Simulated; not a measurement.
# The PbS/CaS superlattice along [001]: levels across the interface, part 2 of 4

Wanted: how the levels line up in the PbS/CaS superlattice along [001]. Spin–orbit coupling is left out of the bands throughout.

DFT, PBE, plane-wave PAW, default files, scalar-relativistic.

So far: The structure; Relaxation.

## (3) Layer-resolved bands, DOS and potential

The main run: states along the in-plane path, weighed by the side they lie on, with the projected DOS and the planar potential.

Contents of input.yaml:

```yaml
crystal:
  lattice:
    - [4.1074065152, 0.0, 0.0]
    - [0.0, 4.1074065152, 0.0]
    - [0.0, 0.0, 23.5620335631]
  atoms:
    - { symbol: Pb, position: [0.0, 0.0, 0.0022231298] }
    - { symbol: S, position: [0.5, 0.5, -0.0016613915] }
    - { symbol: Pb, position: [0.5, 0.5, 0.131812558] }
    - { symbol: S, position: [0.0, 0.0, 0.1339307376] }
    - { symbol: Pb, position: [0.0, 0.0, 0.2600565584] }
    - { symbol: S, position: [0.5, 0.5, 0.2579997288] }
    - { symbol: Pb, position: [0.5, 0.5, 0.3896443584] }
    - { symbol: S, position: [0.0, 0.0, 0.3936287027] }
    - { symbol: Ca, position: [0.0, 0.0, 0.5145227149] }
    - { symbol: S, position: [0.5, 0.5, 0.5154014759] }
    - { symbol: Ca, position: [0.5, 0.5, 0.6360010057] }
    - { symbol: S, position: [0.0, 0.0, 0.6355119921] }
    - { symbol: Ca, position: [0.0, 0.0, 0.7558654668] }
    - { symbol: S, position: [0.5, 0.5, 0.756367526] }
    - { symbol: Ca, position: [0.5, 0.5, 0.87742144] }
    - { symbol: S, position: [0.0, 0.0, 0.8765182396] }
kpoints:
  mp_grid: { grid: [6, 6, 1] }
scf:
  occupations: { method: fermi_dirac, width: 0.02 }
  n_extra_bands: 20
hamiltonian:
  xc: pbe
  pseudopotentials: { kind: paw }
output:
  forces: true
  stress: true
  write_potential: true
  volumetric_format: []
  efg: { contact_densities: true }
  dos:
    projected: true
    de: 0.05
    e_range: [-30, 12]
    nscf_kmesh: { grid: [10, 10, 2] }
    method: { smearing: { sigma: 0.1, scheme: gaussian } }
  eigenstates:
    kpoints:
      - [0.5, 0.5, 0.0]
      - [0.46428571, 0.46428571, 0.0]
      - [0.42857143, 0.42857143, 0.0]
      - [0.39285714, 0.39285714, 0.0]
      - [0.35714286, 0.35714286, 0.0]
      - [0.32142857, 0.32142857, 0.0]
      # [... 26 more points ...]
      - [0.5, 0.4, 0.0]
      - [0.5, 0.45, 0.0]
    e_range: [-8.0, 6.0]
    unfold:
      supercell_matrix: [[1, 0, 0], [0, 1, 0], [0, 0, 1]]
      layers: { axis: 3, edges: [0.06923, 0.18923, 0.57768, 0.69768] }
```

The run is started by

```bash
$ dft run input.yaml --threads 8 --pin off --max-ram 12288MiB --backend cpu --events-out ev --progress --plain --runs-dir out
```

Numbers of over 12 decimals in the logs are rounded to 6 here.

Log:

```text
[...]
Pb: output.efg is read without spin–orbit coupling, which moves field gradients at and beside such atoms by some per cent and up to a factor of two; PAW files take it under magnetization.noncollinear and magnetization.spin_orbit
[...]
Crystal: 16 atoms, lattice volume = 397.510 Å³
Basis set: ecut = 420 eV, 7751 PW (Γ), exchange–correlation on 60×60×320 points (8 copies of the dense FFT grid, shifted against one another)
Bands: 92, of which v1, the nominal top of the filled ones, is band 72 counted from 1 (71 counted from 0)
Symmetry: 8 space group operations
[...]
k-points: 10 of 36
[...]
SCF iter   1: F=—  HF=-62131.007609 eV  |F-HF|=—  |Δ(HF+E_count)|=         —  Δρ=9.38e-4  dr2=2.83e-2  ethr=1.77e-3  ⟨swp⟩=10.5  Hψ=4878  notcnv=0  defer=27
[...]
SCF iter   7: F=-62131.009736 eV  HF=-62131.009736 eV  |F-HF|=1.88e-8  |Δ(HF+E_count)|=   1.47e-9  Δρ=1.76e-6  dr2=3.87e-8  ethr=6.94e-11  ⟨swp⟩=16.9  Hψ=8078  notcnv=0
SCF 1 converged in 7 iterations: F = -62131.009736 eV  dr2 = 3.87e-8
[...]
NSCF: frozen V_eff on 42 k-points
[...]
SCF converged after 7 iterations
Free energy (F): -62131.009736 eV
[...]
Internal energy: -62131.009736 eV  (E = F + TS)
E sigma→0 (E₀):  -62131.009736 eV
Fermi energy:    8.109611 eV
[...]
--- Forces (eV/Å), atoms counted from 1 ---
  atom   1  Pb     0.00000000     0.00000000    -0.01479562
  atom   2  S     -0.00000000     0.00000000    -0.01217615
  atom   3  Pb     0.00000000     0.00000000     0.02640254
  atom   4  S     -0.00000000     0.00000000     0.01571179
  atom   5  Pb     0.00000000     0.00000000    -0.02147402
  atom   6  S     -0.00000000     0.00000000    -0.01969302
  atom   7  Pb    -0.00000000     0.00000000     0.01931881
  atom   8  S     -0.00000000     0.00000000     0.00727537
  atom   9  Ca    -0.00000000     0.00000000    -0.01460219
  atom  10  S     -0.00000000     0.00000000     0.00197371
  atom  11  Ca     0.00000000     0.00000000    -0.00589278
  atom  12  S     -0.00000000     0.00000000     0.00827466
  atom  13  Ca    -0.00000000     0.00000000     0.00563168
  atom  14  S      0.00000000     0.00000000    -0.00258791
  atom  15  Ca    -0.00000000     0.00000000     0.00904932
  atom  16  S      0.00000000     0.00000000    -0.00239298
  max |Σ_I F_I| component: 2.32e-5 eV/Å
--- Stress (GPa, compression-positive) ---
        1.839293       0.000000       0.000000
        0.000000       1.839293       0.000000
        0.000000       0.000000      -0.018524
  P = ⅓ Tr σ = 1.2200 GPa (12.200 kbar)
--- PAW observables at the nuclei: V_zz in 10²¹ V/m², potentials from the cell's mean, atoms counted from 1 ---
  atom   1  Pb V_zz =   +14.280400   η = 0.0000   by run symmetry: allowed
            electrostatic potential = -17476.426687 V   contact ρ = 16532741.625118 e/Å³
  atom   2  S  V_zz =    -2.864661   η = 0.0000   by run symmetry: allowed
            electrostatic potential = -1634.988133 V   contact ρ = 19769.032062 e/Å³
  atom   3  Pb V_zz =   +15.818847   η = 0.0000   by run symmetry: allowed
            electrostatic potential = -17476.393891 V   contact ρ = 16532743.472040 e/Å³
  atom   4  S  V_zz =    -0.044900   η = 0.0000   by run symmetry: allowed
            electrostatic potential = -1634.844201 V   contact ρ = 19769.982417 e/Å³
  atom   5  Pb V_zz =   +15.823569   η = 0.0000   by run symmetry: allowed
            electrostatic potential = -17476.395557 V   contact ρ = 16532743.415973 e/Å³
  atom   6  S  V_zz =    -0.043950   η = 0.0000   by run symmetry: allowed
            electrostatic potential = -1634.845988 V   contact ρ = 19769.983870 e/Å³
  atom   7  Pb V_zz =   +14.338243   η = 0.0000   by run symmetry: allowed
            electrostatic potential = -17476.431994 V   contact ρ = 16532741.602499 e/Å³
  atom   8  S  V_zz =    -2.866816   η = 0.0000   by run symmetry: allowed
            electrostatic potential = -1634.994591 V   contact ρ = 19769.030405 e/Å³
  atom   9  Ca V_zz =    -0.566393   η = 0.0000   by run symmetry: allowed
            electrostatic potential = -2215.310612 V   contact ρ = 41253.506219 e/Å³
  atom  10  S  V_zz =    +2.751095   η = 0.0000   by run symmetry: allowed
            electrostatic potential = -1635.237977 V   contact ρ = 19765.272717 e/Å³
  atom  11  Ca V_zz =    -0.682597   η = 0.0000   by run symmetry: allowed
            electrostatic potential = -2215.339918 V   contact ρ = 41253.469783 e/Å³
  atom  12  S  V_zz =    -0.592976   η = 0.0000   by run symmetry: allowed
            electrostatic potential = -1635.360801 V   contact ρ = 19764.337247 e/Å³
  atom  13  Ca V_zz =    -0.674364   η = 0.0000   by run symmetry: allowed
            electrostatic potential = -2215.337210 V   contact ρ = 41253.469254 e/Å³
  atom  14  S  V_zz =    -0.584477   η = 0.0000   by run symmetry: allowed
            electrostatic potential = -1635.359025 V   contact ρ = 19764.338983 e/Å³
  atom  15  Ca V_zz =    -0.558319   η = 0.0000   by run symmetry: allowed
            electrostatic potential = -2215.302811 V   contact ρ = 41253.505249 e/Å³
  atom  16  S  V_zz =    +2.761448   η = 0.0000   by run symmetry: allowed
            electrostatic potential = -1635.231041 V   contact ρ = 19765.275054 e/Å³
--- Band table (eV; the first three rows and the last of 10) ---
  k-point 0: bands = [... 68 lower, 6.1642, 6.4083, 6.4083, 6.5439, 9.0587, 9.4167, 9.9271, 10.2098, ... 16 higher]
  k-point 1: bands = [... 68 lower, 6.0257, 6.1756, 6.3160, 6.5811, 9.6665, 9.9674, 9.9927, 10.0889, ... 16 higher]
  k-point 2: bands = [... 68 lower, 6.2377, 6.6780, 7.0743, 7.1064, 9.2146, 9.4161, 9.8747, 10.0197, ... 16 higher]
  k-point 9: bands = [... 68 lower, 5.5907, 5.5907, 6.2190, 6.2202, 9.3418, 9.3418, 10.3155, 10.3155, ... 16 higher]
```

It took 52 s on 8 threads of Arm Neoverse V2, shared host; peak memory 2.6 GiB.

Numbers from this step:

* gap on the k-mesh: 0.8918 eV
* zero of energy: valence-band maximum
* share of occupied states in no projected shell: 0.0096 of the occupied states in the window

A(k,E), total over k along the path and E. Zero: valence-band maximum.

Ten even steps from '_' (0.0 eV⁻¹) to '@' (17.8 eV⁻¹), each cell a mean:
```
..::::::==++++++++==++********++**##****==------::::::--::==::::::::..
..........--::--==--++------==--==--==++**++::....::==++++::::........
::::::....::--::::++--::..::--::....::==++++--....::----==::......::::
......::::..::--::::--::--::::::------....::====++==::::__::--::::....
........__..........__..............__........______::......__::::::..
__________________________..__..__________..::::::::....______________
______________________________________________......__________________
______________________________________________________________________
__________________________________________..::::----__________________
______________----::..________________..::::....____==________________
..........::::..__::::::--==++==----::......__________--::..::::::....
........::------====++####**++****########++****++**--..--::..........
****++++++****++====++++++------==++******##########@@@@##**++**++****
========++==::::----==--==++++==++++====--::::........--==++==----====
::::====++==++======--::::::::::......::::::::::::::::--++==**++--::::
....::--....::::::......____________..__..::::::::::::::..------::::..
::::--..........__..__..____________________________________..::::--::
::::......______________________________________________________::::::
______________________________________________________________________
__________________________..__..______________________________________
______________________............____________________________________
..________________....::::......::::..______________________________..
```
Columns: k along the path (Å⁻¹) from 0 to 2.61; rows upwards: E (eV) from -7.25 to 4.18.

A(k,E), PbS middle over k along the path and E. Zero: valence-band maximum.

Ten even steps from '_' (0.00 eV⁻¹) to '@' (2.52 eV⁻¹), each cell a mean:
```
..::::..====::..::::--==..........==##**--..__________----##......::..
..........++--......==______________--**++==::::::::--**++::::::......
::::..______====--==..________________::++%%==::::--++==--..______..::
____..::::::::::::..--::::..::..::::::__..::##%%@@##--::____::--::____
__________..::------__________________::--::..______::..::::__________
__________________________________________::--::::----..______________
______________________________________________::----__________________
________________________________________________..____________________
__________________________________________::====**++__________________
______________==**==::________________..==::::::____**..______________
::::::..::::--::__--::::..........::::....::..________++--::::::::::::
________..::::::::::++==--::::::::====++**++%%@@%%@@--..--..__________
....__..::::==::......++**++******++**++++++::..__..**------..____....
::::::==::--____::--==--++++====++**----........____..++--==**::::::::
____----++------::::::------++==..__________....----::::##==--++--____
======++::..--::==::::____________________..______________====::--**==
::::==::..::::::..........................__________________::++::--::
==++----::______________________________________________________++++==
______________________________________________________________________
__________________________::::::______________________________________
____________________..::..__..__..::__________________________________
::..____________::::....----------..::..__________________________..::
```
Columns: k along the path (Å⁻¹) from 0 to 2.61; rows upwards: E (eV) from -7.25 to 4.18.

A(k,E), CaS middle over k along the path and E. Zero: valence-band maximum.

Ten even steps from '_' (0.00 eV⁻¹) to '@' (3.32 eV⁻¹), each cell a mean:
```
........::--++++**==----======--==++::::--::==++----::..____..........
....________..::----++++++++++++++====----==::..__..--....________....
____......::..__..--::--::--==--::::::::--____________::--......______
______....__........::..............::::__________________----________
::::::::....__________....______....__________________________------::
__________________________::..::______________________________________
______________________________________________________________________
______________________________________________________________________
______________________________________________________________________
______________________________________________________________________
____________________::::--==++====::__________________________________
........::::----====--++**##********++++==::::..__....__..::..........
%%##****==++======++**==::..__..::--====++**%%@@@@@@%%@@%%****##****%%
--------==--------::::..............::----::..________....::::::::----
----============----::............::::--::::::........::----++++==----
__________________________________________::::--------::::..__________
______________________________________________________________________
______________________________________________________________________
______________________________________________________________________
______________________________________________________________________
______________________________________________________________________
______________________________________________________________________
```
Columns: k along the path (Å⁻¹) from 0 to 2.61; rows upwards: E (eV) from -7.25 to 4.18.

Peaks of A(k,E) at the labelled points: for each region the eleven nearest the zero at most, each over 6 % of that point's highest, less those above the energy where the solved bands run out; weight and spread sum the levels within three half widths or 0.3 eV, so near peaks share levels. Peaks of the spectral function, the first 40 of 92 rows:

```csv
point,weight on,E (eV),A (1/eV),weight near the peak,rms spread of levels (eV)
M,total,-3.87,12.98,2,0
M,total,-3.27,13.75,4,0.143
M,total,-2.97,25.27,4,0.008
M,total,-2.51,14.88,6,0.094
M,total,-2.31,24.92,8,0.157
M,total,-2.07,14.14,6,0.116
M,total,-1.45,12.51,2,0.001
M,total,1.69,12.54,2,0
M,total,2.65,14.68,4,0.055
M,total,2.77,14.85,4,0.055
M,total,3.67,12.94,2,0
M,PbS middle,-4.73,1.418,0.205,0
M,PbS middle,-4.37,1.666,0.249,0
M,PbS middle,-3.87,4.869,0.769,0
M,PbS middle,-2.99,2.492,0.393,0.014
M,PbS middle,-2.31,0.939,0.16,0.036
M,PbS middle,-1.45,2.471,0.4,0
M,PbS middle,2.77,2.629,0.428,0.022
M,PbS middle,3.67,1.124,0.172,0
M,PbS middle,4.25,2.889,0.843,0.105
M,CaS middle,-3.27,5.023,0.846,0.081
M,CaS middle,-2.97,3.023,0.45,0.006
M,CaS middle,-2.51,1.989,1.082,0.077
M,CaS middle,-2.33,5.564,1.695,0.156
M,CaS middle,-2.07,4.136,1.458,0.127
M,CaS middle,-1.45,0.512,0.074,0.001
M,CaS middle,1.69,3.74,0.6,0
M,CaS middle,2.65,1.412,0.258,0.042
M,CaS middle,3.67,1.749,0.271,0
Γ,total,-2.35,14.12,3,0.09
Γ,total,-1.93,14.51,4,0.082
Γ,total,-1.75,15.5,8,0.162
Γ,total,-1.59,15.8,6,0.109
Γ,total,-1.49,16.12,8,0.185
Γ,total,-1.25,14.55,5,0.15
Γ,total,-1.13,8.333,3,0.064
Γ,total,1.39,6.4,1,0
Γ,total,1.75,6.568,1,0
Γ,total,2.27,6.908,2,0.141
Γ,total,2.55,7.85,4,0.207
```

The DOS has structure finer than the step of the table below, so its rows give means over 2 eV, whole bins alone (the curve runs from -23.4 to 3.97 eV). Peaks (eV: height): total -21.5: 113, -16.6: 164, -11.7: 29.2, -2.2: 29.5; S 3p -2.2: 26.3; S 3s -11.7: 27.0; Pb 6s -8.0: 6.08, -7.5: 3.97, -0.7: 1.33; Pb 6p -2.9: 2.19, 1.9: 4.58, 2.4: 5.91, 3.4: 5.13.

* holds the states left over by the projection beside any projected weight of its own. Table of DOS by E, zero at the valence-band maximum; means over each step; 7 of 10 lines; values in states/eV/cell:

```
E (eV)   total     S 3p    S 3s    Pb 6s    Pb 6p    Ca 4s   Ca 3d*
   -22    12.0   0.0708  0.0249   1.3e-4  0.00438   0.0153        0
   -20       0        0       0        0        0        0        0
   -18  0.0345   9.9e-5  7.8e-4   1.4e-5   7.3e-5   2.8e-6        0
   -16    20.0   0.0461  0.0628  0.00158   0.0122   9.9e-4        0
   -14   0.313  0.00361   0.200   0.0663   0.0349  0.00671        0
   -12    7.69   0.0255    6.40    0.222    0.566    0.340   0.0182
   -10       0        0       0        0        0        0        0
    -8    3.70    0.705   0.281     2.64   0.0531  0.00238  0.00706
    -6   0.333   0.0534  0.0725    0.191   0.0150   1.6e-4   8.1e-4
    -4    7.47     5.37  0.0895   0.0907     1.34    0.425    0.120
    -2    14.9     12.8  0.0876    0.360    0.976   0.0971    0.475
     0    1.63     1.11  0.0260    0.302    0.149  0.00177   0.0345
     2    6.18    0.530   0.346   0.0483     3.11   0.0571     2.08
```

[end of part 2 of 4]

[Logs are printed without paths, hosts, clocks, repeated set-up lines and the standing remarks that a program may print on its own settings, such as how far it seeks lower states.]

[Hosts, paths, dates, database ids (printed as entryN), source tags and the programs' standing remarks are cut or masked in the printed files.]

[Maps of the electrostatic potential energy from the program leave out the sawtooth potential of an applied field or a dipole correction, so their vacuum need not be flat; work functions include it.]
